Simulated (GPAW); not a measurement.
# BaTiO3 (R3m): the O K absorption edge, part 2 of 3

How does the O K edge of BaTiO3 (R3m) move when the bonds are compressed or stretched?

GPAW 26.7.0; X-ray absorption from dipole matrix elements to empty bands, plane-wave PAW LDA.

So far. Step 2 (Ground state of the crystal): The mesh shows a gap of 2.33 eV, so the hole is first treated in a charged cell, without the excited electron.

**4. Spectrum with FCH, O atom 3**

The holes are 5.7 Å apart. In GPAW the data set carries the hole's charge, so charge=0 means a charged cell and charge=-1 a neutral one. The excited electron is left out and a uniform background balances the charge. After the field has converged, empty bands are computed with the density fixed and the dipole matrix elements are summed.

The absorber has 1 Ti at 1.87 Å and 1 Ti at 2.14 Å (linear, site symmetry m).

File xas.py:

```python
import numpy as np
from ase import Atoms
from ase.parallel import parprint, paropen
from gpaw import GPAW, PW, FermiDirac, Mixer, MixerDif, setup_paths
from gpaw.test import gen
setup_paths.insert(0, '.')
gen('O', name='fch1s', xcname='LDA', corehole=(1, 0, 1), write_xml=True)
from gpaw.mpi import world
world.barrier()

atoms = Atoms('Ba2Ti2O6',
    cell=[[-2.82736661, 4.89714262, 0],
     [2.82736661, 4.89714262, 0],
     [0, -3.26476174, -4.63678699]],
    scaled_positions=[[0, 0, 0],
     [0.5, 0.5, 0.5],
     [0.75775, 0.75775, 0.27325],
     [0.25775, 0.25775, 0.77325],
     [0.50015, 0.99125, 0.48265],
     [0.00015, 0.49125, 0.98265],
     [0.99125, 0.50015, 0.48265],
     [0.49125, 0.00015, 0.98265],
     [0.99125, 0.99125, 0.48265],
     [0.49125, 0.49125, 0.98265]],
    pbc=True)
atoms.calc = calc = GPAW(legacy_gpaw=True, mode=PW(500, force_complex_dtype=True), xc='LDA', setups={4: 'fch1s'},
    kpts={'size': (4, 4, 4), 'gamma': True}, occupations=FermiDirac(0.02),
    charge=0, mixer=Mixer(0.1, 5, 50), maxiter=150,
    convergence={'density': 0.0001, 'eigenstates': 1e-6}, txt='scf.txt')
energy = atoms.get_potential_energy() + calc.get_reference_energy()
ef = calc.get_fermi_level()
out = dict(energy=energy, fermi=ef, forces=atoms.get_forces().tolist())
parprint(f'all-electron energy {energy:.4f} eV, Fermi level {ef:.4f} eV')
ev = np.array([[calc.get_eigenvalues(k, s) for k in range(len(calc.get_ibz_k_points()))] for s in range(calc.get_number_of_spins())])
out['homo'], out['lumo'], out['counts'] = ev[ev < ef].max(), ev[ev > ef].min(), sorted(set((ev < ef).sum((0, 2)).tolist()))
out['filled'] = (ev[:, 0] < ef).sum(1).tolist()

from ase.units import Ha
from gpaw.xas import dipole_matrix_elements
nb = int(calc.get_number_of_electrons() / 2) + 89
top, nb = nb, nb + 8 + nb // 12
nscf = calc.fixed_density(kpts={'size': (5, 5, 5), 'gamma': True}, nbands=nb,
    convergence={'bands': top, 'eigenstates': 5e-3}, maxiter=60, txt='nscf.txt')
cell = atoms.cell.array
ops = [cell.T @ U.T @ np.linalg.inv(cell.T) for U in nscf.wfs.kd.symmetry.op_scc]
filled = [40]  # bands filled in the ground state, by spin
E = np.arange(-6, 34, 0.1)
fwhm = np.interp(E, [4, 25], [0.9, 3.5])
Y, X, zero, highest = 0, 0, 1e9, 1e9
for spin in range(nscf.get_number_of_spins()):
    wfs = nscf.wfs
    mine = wfs.bd.get_slice()  # this rank's bands
    A = dipole_matrix_elements(wfs.setups[4])
    eps = np.zeros((wfs.kd.nibzkpts, nb))
    d = np.zeros((3, A.shape[1], wfs.kd.nibzkpts, nb), complex)
    for kpt in wfs.kpt_u:
        if kpt.s == spin and 4 in kpt.P_ani:
            eps[kpt.k, mine] = kpt.eps_n * Ha
            d[:, :, kpt.k, mine] = (kpt.weight * wfs.nspins / 2) ** 0.5 * np.inner(A, kpt.P_ani[4])
    world.sum(eps)
    world.sum(d)
    T = np.einsum('amkn,bmkn->abkn', d, d.conj()).real
    T = sum(np.einsum('ai,ijkn,bj->abkn', R, T, R) for R in ops) / len(ops)
    empty = np.ones_like(eps, bool) & (np.arange(nb) >= filled[spin])
    zero, highest = min(zero, eps[empty].min()), min(highest, eps[:, top - 1].min())
    lines = [(eps, T, empty)] if spin == 0 else lines + [(eps, T, empty)]
for eps, T, empty in lines:
    f = np.einsum('aakn->akn', T).reshape(3, -1)
    x = eps.ravel() - zero
    w = np.interp(x, E, fwhm) / 2.35482
    g = np.exp(-0.5 * ((E[:, None] - x) / w) ** 2) / (w * (2 * np.pi) ** 0.5)
    Y = Y + (f * empty.ravel()) @ g.T
    X = X + (f * ~empty.ravel()) @ g.T
out.update(E=E.round(2).tolist(), xas=Y.tolist(), xes=X.tolist(), zero=zero, valid=highest - zero, nk=len(eps), nb=nb)
for i in range(0, len(E), 10):
    parprint(f'{E[i]:7.2f}', *(f'{v:10.3e}' for v in Y[:, i]))
import json
with paropen('out.json', 'w') as f:
    json.dump(out, f)
```

Command:

```console
> OMP_NUM_THREADS=1 mpirun -n 4 gpaw python xas.py
```

Numbers of over 12 decimals in the logs are rounded to 6 here.

Log:

```text
Input parameters:
  convergence: {density: 0.0001,
                eigenstates: 1e-06}
  kpts: {gamma: True,
         size: (4, 4, 4)}
  maxiter: 150
  mixer: {backend: pulay,
          beta: 0.1,
          method: separate,
          nmaxold: 5,
          weight: 50}
  mode: {ecut: 500.0,
         force_complex_dtype: True,
         name: pw}
  occupations: {fixmagmom: False,
                name: fermi-dirac,
                width: 0.02}
  setups: {4: fch1s}

Initialize ...

[... PAW data sets ...]

Reference energy: -500180.226908  # eV

Spin-paired calculation

[... convergence settings ...]
Symmetries present (total): 1
  [... symmetry matrices ...]

64 k-points: 4 x 4 x 4 Monkhorst-Pack grid + [1/8,1/8,1/8]
36 k-points in the irreducible part of the Brillouin zone
       k-points in crystal coordinates                weights
   0:     0.00000000    0.00000000    0.00000000          1/64
   1:     0.00000000    0.00000000    0.25000000          2/64
   2:     0.00000000    0.00000000    0.50000000          1/64
   3:     0.00000000    0.25000000   -0.25000000          2/64
   4:     0.00000000    0.25000000    0.00000000          2/64
   5:     0.00000000    0.25000000    0.25000000          2/64
   6:     0.00000000    0.25000000    0.50000000          2/64
   7:     0.00000000    0.50000000    0.00000000          1/64
   8:     0.00000000    0.50000000    0.25000000          2/64
   9:     0.00000000    0.50000000    0.50000000          1/64
          ...
  35:     0.50000000    0.50000000    0.50000000          1/64

Wave functions: Plane wave expansion
  Cutoff energy: 500.000 eV
  Number of coefficients (min, max): 3250, 3287
  Pulay-stress correction: 0.000000 eV/Ang^3 (de/decut=0.000000)
  Using FFTW library
  Wavefunction extrapolation:
    Improved wavefunction reuse through dual PAW basis

Occupation numbers: Fermi-Dirac:
  width: 0.0200  # eV

Eigensolver
   Davidson(niter=2)

Densities:
  Coarse grid: 30*30*30 grid
  Fine grid: 60*60*60 grid
  Total Charge: 1.000000

Density mixing:
  Method: separate
  Backend: pulay
  Linear mixing parameter: 0.1
  old densities: 5
  Width of damping distribution: 1.1
  Damping of long wavelength oscillations: 50

[... Hamiltonian set-up ...]
Number of atoms: 10
Number of atomic orbitals: 60
Number of bands in calculation: 52
Number of valence electrons: 80
Bands to converge: occupied

... initialized

Initializing position-dependent things.

Density initialized from atomic densities
Creating initial wave functions:
  52 bands from LCAO basis set

               Ti
                O
           O      O
           Ba
             Ba

           Ti
            O
       O      O

Atomic positions and initial magnetic moments

Positions:
   0 Ba     0.000000    0.000000    0.000000    ( 0.0000,  0.0000,  0.0000)
   1 Ba     0.000000    3.264762   -2.318393    ( 0.0000,  0.0000,  0.0000)
   2 Ti     0.000000    6.529523   -1.267002    ( 0.0000,  0.0000,  0.0000)
   3 Ti     0.000000    0.000000   -3.585396    ( 0.0000,  0.0000,  0.0000)
   4 O      1.388520    5.727861   -2.237945    ( 0.0000,  0.0000,  0.0000)
   5 O      1.388520   -0.801662   -4.556339    ( 0.0000,  0.0000,  0.0000)
   6 O     -1.388520    5.727861   -2.237945    ( 0.0000,  0.0000,  0.0000)
   7 O     -1.388520   -0.801662   -4.556339    ( 0.0000,  0.0000,  0.0000)
   8 O      0.000000    8.132848   -2.237945    ( 0.0000,  0.0000,  0.0000)
   9 O      0.000000    1.603325   -4.556339    ( 0.0000,  0.0000,  0.0000)

Unit cell:
           periodic     x           y           z      points  spacing
  1. axis:    yes   -2.827367    4.897143    0.000000    30     0.1540
  2. axis:    yes    2.827367    4.897143    0.000000    30     0.1540
  3. axis:    yes    0.000000   -3.264762   -4.636787    30     0.1546

  Lengths:   5.654733   5.654733   5.670843
  Angles:  119.906070 119.906070  60.000000

Effective grid spacing dv^(1/3) = 0.1682

iter:   1  -126.932146
iter:   2  -119.246637   -0.79  -0.93
iter:   3  -112.607578   -0.74  -1.06
iter:   4  -112.154012   -1.66  -1.37
iter:   5  -111.569004   -1.29  -1.39
iter:   6  -111.457860   -1.71  -1.57
iter:   7  -111.272066   -2.40  -1.85
iter:   8  -111.263887   -3.04  -2.24
iter:   9  -111.259027c  -3.58  -2.50
iter:  10  -111.258297c  -4.48  -2.71
iter:  11  -111.257553c  -4.42  -2.83
iter:  12  -111.257429c  -5.02  -3.25
iter:  13  -111.257358c  -5.20  -3.39
iter:  14  -111.257314c  -5.92  -3.57
iter:  15  -111.257296c  -6.23c -3.66
iter:  16  -111.257287c  -6.73c -3.78
iter:  17  -111.257282c  -6.75c -4.06c

Converged after 17 iterations.

Dipole moment: (0.078240, 0.539475, -10.282168) |e|*Ang

Energy contributions relative to reference atoms: (reference = -500180.226908)

Kinetic:        +44.592429
Potential:      -74.620791
External:        +0.000000
XC:             -81.499343
Entropy (-ST):   -0.000000
Local:           +0.270423
SIC:             +0.000000
--------------------------
Free energy:   -111.257282
Extrapolated:  -111.257282

Showing only first 2 kpts
 Kpt  Band  Eigenvalues  Occupancy
  0    38      7.13803    2.00000
  0    39      7.34996    2.00000
  0    40      9.30792    0.00000
  0    41      9.30810    0.00000

  1    38      6.91161    2.00000
  1    39      7.09015    2.00000
  1    40      9.64812    0.00000
[...]
Fermi level: 8.00947

Gap: 1.958 eV
Transition (v -> c):
  (s=0, k=0, n=39, [0.00, 0.00, 0.00]) -> (s=0, k=0, n=40, [0.00, 0.00, 0.00])
No difference between direct/indirect transitions

Forces in eV/Ang:
  0 Ba    0.06021   -0.03475   -0.12592
  1 Ba    0.03772   -0.02178   -0.18024
  2 Ti   -3.38665    1.95528    2.27069
  3 Ti    1.80256   -1.04068   -1.65029
  4 O     1.08054   -0.62371   -0.68461
  5 O    -0.10508    0.06066   -0.01653
  6 O     0.51178    0.17933    0.25212
  7 O    -0.10677   -0.06715   -0.06068
  8 O     0.10056   -0.53269    0.25210
  9 O     0.00477    0.12620   -0.06072
Scalar-relativistic atomic LDA calculation for O (Oxygen, Z=8)
Core hole in 1s state (1s occupation: 1.0)
300 radial gridpoints.
|------------------------------------------------|
|------------------------------------------------|
[... the atom generator's iteration count ...]

Energy contributions:
-------------------------
Kinetic:      +54.046737
XC:            -5.876031
Potential:   -102.458324
-------------------------
Total:        -54.287618

state      eigenvalue         ekin         rmax
-----------------------------------------------
1s^1.0 :   -21.731873    30.611423        0.127
2s^2.0 :    -1.594915     4.066245        0.801
2p^4.0 :    -1.067100     3.825706        0.682
-----------------------------------------------
(units: Bohr and Hartree)

Generating PAW setup
Kinetic energy of the core from tauc = 30.636371
Cutoffs:
rc(s)=1.300
rc(p)=1.130
rc(d)=1.170
rc(vbar)=1.300
rc(comp)=1.260
rc(nct)=1.300

Kinetic energy of the core states: 30.611423
Charge: 1.0
Core electrons: 1.0
Valence electrons: 6.0
Pseudo-core charge: 0.000198
Shape function alpha=6.299
Pseudo-electron charge 5.280306
state    eigenvalue         norm
--------------------------------
2s(2) :    -1.594915     1.065643
*s    :    -0.594915
2p(4) :    -1.067100     0.787205
*p    :    -0.067100
*d    :     0.000000
--------------------------------

Diagonalizing with gridspacing h=0.050

state   all-electron     PAW
-------------------------------
2s:      -1.594915    -1.596334
2p:      -1.067100    -1.073375
*d:                   -0.060686
*f:                   -0.013559
-------------------------------
all-electron energy -500291.4842 eV, Fermi level 8.0095 eV
[...]
31.00  6.515e-05  7.306e-05  7.119e-05
  32.00  6.931e-05  7.056e-05  7.198e-05
  33.00  7.153e-05  6.312e-05  6.874e-05
```

Elapsed: 1.9 min, on 4 MPI ranks of Intel Xeon Platinum 8488C (Sapphire Rapids), shared host; peak memory 0.51 GiB.

The O K spectrum, O atom 3, full core hole (charged cell) (energy from the lowest empty level; intensity scaled to a mean of 1 over the first 20 eV; polarised curves are means over the symmetry-equivalent atoms):

```tsv
E (eV)	isotropic	ε ⊥ c	ε ∥ c
-2.0	0.00	0.00	0.00
-1.5	0.00	0.00	0.00
-1.0	0.00	0.00	0.00
-0.5	0.04	0.02	0.06
0.0	0.29	0.22	0.42
0.5	0.94	0.82	1.19
1.0	1.30	1.24	1.42
1.5	0.93	1.01	0.79
2.0	0.64	0.75	0.41
2.5	0.78	0.90	0.53
3.0	0.93	1.01	0.76
3.5	0.82	0.80	0.86
4.0	1.21	1.13	1.36
4.5	1.55	1.51	1.62
5.0	1.60	1.61	1.58
5.5	1.49	1.50	1.46
6.0	1.52	1.52	1.53
6.5	1.49	1.49	1.49
7.0	1.15	1.16	1.13
7.5	0.70	0.71	0.69
8.0	0.39	0.39	0.39
8.5	0.28	0.28	0.28
9.0	0.32	0.32	0.32
9.5	0.47	0.48	0.46
10.0	0.74	0.74	0.72
10.5	1.07	1.08	1.04
11.0	1.37	1.39	1.35
11.5	1.57	1.57	1.56
12.0	1.59	1.58	1.62
12.5	1.48	1.45	1.53
13.0	1.34	1.31	1.39
13.5	1.24	1.22	1.29
14.0	1.21	1.19	1.25
14.5	1.19	1.17	1.23
15.0	1.13	1.12	1.15
15.5	1.02	1.02	1.03
16.0	0.92	0.92	0.91
16.5	0.85	0.85	0.83
17.0	0.81	0.82	0.79
17.5	0.79	0.81	0.77
18.0	0.76	0.77	0.74
18.5	0.70	0.71	0.68
19.0	0.62	0.63	0.60
19.5	0.54	0.55	0.52
20.0	0.47	0.47	0.46
20.5	0.42	0.43	0.42
21.0	0.41	0.41	0.41
21.5	0.42	0.42	0.41
22.0	0.43	0.43	0.43
22.5	0.45	0.45	0.45
23.0	0.46	0.46	0.46
23.5	0.47	0.48	0.47
24.0	0.49	0.49	0.49
24.5	0.51	0.51	0.51
25.0	0.54	0.54	0.53
25.5	0.57	0.58	0.56
26.0	0.61	0.62	0.60
26.5	0.66	0.66	0.65
27.0	0.71	0.71	0.70
27.5	0.76	0.76	0.76
28.0	0.82	0.82	0.82
28.5	0.88	0.88	0.88
29.0	0.93	0.93	0.94
29.5	0.99	0.98	1.00
30.0	1.03	1.03	1.05
30.5	1.07	1.07	1.09
31.0	1.10	1.09	1.13
31.5	1.12	1.11	1.14
32.0	1.12	1.11	1.14
```

Main maxima below 24 eV (height): 0.9 eV (1.30), 2.9 eV (0.94), 4.8 eV (1.62), 6.2 eV (1.54) and 11.8 eV (1.60). A K edge sees empty p states; the first features are O p mixed into the empty d states of the Ti neighbours, and the broad ones above probably into the cations' higher empty bands.

The hole costs E(hole) − E(ground) = 524.29 eV, and the lowest empty level of the hole cell on the spectrum's mesh lies at 9.31 eV, which puts the zero at 533.60 eV. One term is added: -8.83 eV, since the hole is spin-paired here and a spin-polarised one costs that much less in the free atom (computed apart). The photon energy is then 524.77 eV. The functional and the charged cell's background leave an error in such absolute values: in the free atom LDA prices this hole 4.1 eV below PBE (computed apart), and PBE is itself good to a few eV.

**5. Supercell without a hole, the energy reference**

The cell changes for the next run, so it gets a reference energy of its own.

The cell differs from the one that the last finished run ended in (a 5.655 → 5.539 Å, b 5.655 → 5.539 Å, c 5.671 → 5.555 Å).

File scf.py:

```python
import numpy as np
from ase import Atoms
from ase.parallel import parprint, paropen
from gpaw import GPAW, PW, FermiDirac, Mixer, MixerDif, setup_paths
from gpaw.test import gen
setup_paths.insert(0, '.')
gen('O', name='nch1s', xcname='LDA', corehole=(1, 0, 0), write_xml=True)
from gpaw.mpi import world
world.barrier()

atoms = Atoms('Ba2Ti2O6',
    cell=[[-2.76964905, 4.79717288, 0],
     [2.76964905, 4.79717288, 0],
     [0, -3.19811525, -4.54213212]],
    scaled_positions=[[0, 0, 0],
     [0.5, 0.5, 0.5],
     [0.75775, 0.75775, 0.27325],
     [0.25775, 0.25775, 0.77325],
     [0.50015, 0.99125, 0.48265],
     [0.00015, 0.49125, 0.98265],
     [0.99125, 0.50015, 0.48265],
     [0.49125, 0.00015, 0.98265],
     [0.99125, 0.99125, 0.48265],
     [0.49125, 0.49125, 0.98265]],
    pbc=True)
atoms.calc = calc = GPAW(legacy_gpaw=True, mode=PW(500, force_complex_dtype=True), xc='LDA', setups={4: 'nch1s'},
    kpts={'size': (4, 4, 4), 'gamma': True}, occupations=FermiDirac(0.02),
    charge=0, mixer=Mixer(0.1, 5, 50), maxiter=150,
    convergence={'density': 0.0001, 'eigenstates': 1e-6}, txt='scf.txt')
energy = atoms.get_potential_energy() + calc.get_reference_energy()
ef = calc.get_fermi_level()
out = dict(energy=energy, fermi=ef, forces=atoms.get_forces().tolist())
parprint(f'all-electron energy {energy:.4f} eV, Fermi level {ef:.4f} eV')
ev = np.array([[calc.get_eigenvalues(k, s) for k in range(len(calc.get_ibz_k_points()))] for s in range(calc.get_number_of_spins())])
out['homo'], out['lumo'], out['counts'] = ev[ev < ef].max(), ev[ev > ef].min(), sorted(set((ev < ef).sum((0, 2)).tolist()))
out['filled'] = (ev[:, 0] < ef).sum(1).tolist()
import json
with paropen('out.json', 'w') as f:
    json.dump(out, f)
```

Command:

```console
> OMP_NUM_THREADS=1 mpirun -n 4 gpaw python scf.py
```

Log:

```text
Input parameters:
  convergence: {density: 0.0001,
                eigenstates: 1e-06}
  kpts: {gamma: True,
         size: (4, 4, 4)}
  maxiter: 150
  mixer: {backend: pulay,
          beta: 0.1,
          method: separate,
          nmaxold: 5,
          weight: 50}
  mode: {ecut: 500.0,
         force_complex_dtype: True,
         name: pw}
  occupations: {fixmagmom: False,
                name: fermi-dirac,
[...]
2s(2) :    -0.872866     1.079797
*s    :     0.127134
2p(4) :    -0.337925     0.876472
*p    :     0.662075
*d    :     0.000000
--------------------------------

Diagonalizing with gridspacing h=0.050

state   all-electron     PAW
-------------------------------
2s:      -0.872866    -0.873954
2p:      -0.337925    -0.341740
*d:                    0.050276
*f:                    0.077289
-------------------------------
all-electron energy -500815.6958 eV, Fermi level 8.7536 eV
[key lines of the parts left out:]
Converged after 20 iterations.
Dipole moment: (-0.000000, 0.338335, -9.929092) |e|*Ang
Free energy:    -84.802199
Fermi level: 8.75363
```

Wall time 40 s (4 MPI ranks); peak memory 0.28 GiB.

Reference energy: -500815.696 eV with the cores included.

**6. Spectrum with FCH, O atom 3**

Shorter bonds are expected to push antibonding states and scattering resonances up, and longer ones down; the cell is scaled to test that.

Changed against the first core-hole run: volume scale from 1 to 0.94.

xas.py, as its differences from that of step 4:

```diff
@@ -11,5 +11,5 @@
 atoms = Atoms('Ba2Ti2O6',
-    cell=[[-2.82736661, 4.89714262, 0],
-     [2.82736661, 4.89714262, 0],
-     [0, -3.26476174, -4.63678699]],
+    cell=[[-2.76964905, 4.79717288, 0],
+     [2.76964905, 4.79717288, 0],
+     [0, -3.19811525, -4.54213212]],
     scaled_positions=[[0, 0, 0],
@@ -39,3 +39,3 @@
 from gpaw.xas import dipole_matrix_elements
-nb = int(calc.get_number_of_electrons() / 2) + 89
+nb = int(calc.get_number_of_electrons() / 2) + 85
 top, nb = nb, nb + 8 + nb // 12
```

Command:

```console
> OMP_NUM_THREADS=1 mpirun -n 4 gpaw python xas.py
```

Log:

```text
Input parameters:
  convergence: {density: 0.0001,
                eigenstates: 1e-06}
  kpts: {gamma: True,
         size: (4, 4, 4)}
  maxiter: 150
  mixer: {backend: pulay,
          beta: 0.1,
          method: separate,
          nmaxold: 5,
          weight: 50}
  mode: {ecut: 500.0,
         force_complex_dtype: True,
         name: pw}
  occupations: {fixmagmom: False,
                name: fermi-dirac,
[...]
*p    :    -0.067100
*d    :     0.000000
--------------------------------

Diagonalizing with gridspacing h=0.050

state   all-electron     PAW
-------------------------------
2s:      -1.594915    -1.596334
2p:      -1.067100    -1.073375
*d:                   -0.060686
*f:                   -0.013559
-------------------------------
all-electron energy -500292.1479 eV, Fermi level 8.7685 eV
[...]
32.00  6.440e-05  7.363e-05  7.084e-05
  33.00  6.888e-05  7.215e-05  7.242e-05
[key lines of the parts left out:]
Converged after 17 iterations.
Dipole moment: (0.075090, 0.508282, -9.913475) |e|*Ang
Free energy:   -111.920978
Fermi level: 8.76854
```

Elapsed: 1.7 min, on 4 MPI ranks; peak memory 0.5 GiB; 6.9 min of CPU time.

```tsv
E (eV)	first run	this run
-2.0	0.00	0.00
-1.0	0.00	0.00
0.0	0.29	0.22
1.0	1.30	1.29
2.0	0.64	0.66
3.0	0.93	0.83
4.0	1.21	0.96
5.0	1.60	1.74
6.0	1.52	1.56
7.0	1.15	1.31
8.0	0.39	0.52
9.0	0.32	0.24
10.0	0.74	0.46
11.0	1.37	1.03
12.0	1.59	1.49
13.0	1.34	1.45
14.0	1.21	1.22
15.0	1.13	1.21
16.0	0.92	1.11
17.0	0.81	0.92
18.0	0.76	0.80
19.0	0.62	0.69
20.0	0.47	0.52
21.0	0.41	0.41
22.0	0.43	0.39
23.0	0.46	0.41
24.0	0.49	0.44
25.0	0.54	0.46
26.0	0.61	0.52
27.0	0.71	0.59
28.0	0.82	0.68
29.0	0.93	0.79
30.0	1.03	0.90
31.0	1.10	1.00
32.0	1.12	1.08
```

The scaled spectrum changes by 14 % r.m.s. The highest intensity below 16 eV goes from 4.8 eV (1.62) to 5.2 eV (1.77).

The photon energy of the zero moves by +0.15 eV.

(Continued in part 3 of 3.)

[Banner, clock and machine lines of the logs are left out without a mark of their own.]

[Logs are printed without paths, hosts, clocks, repeated set-up lines and the standing remarks that a program may print on its own settings, such as how far it seeks lower states.]

[Hosts, paths, dates, database ids (printed as entryN), source tags and the programs' standing remarks are cut or masked in the printed files.]

[Lists of maxima count a maximum above −3 eV only where it reaches 4 % of the highest in the window and stands out from its surroundings by 2 % of it (1.5 % where it reaches 55 %); shoulders and weaker maxima are passed over, and of the rest the first, up to two pre-edge ones and the few strongest are named.]
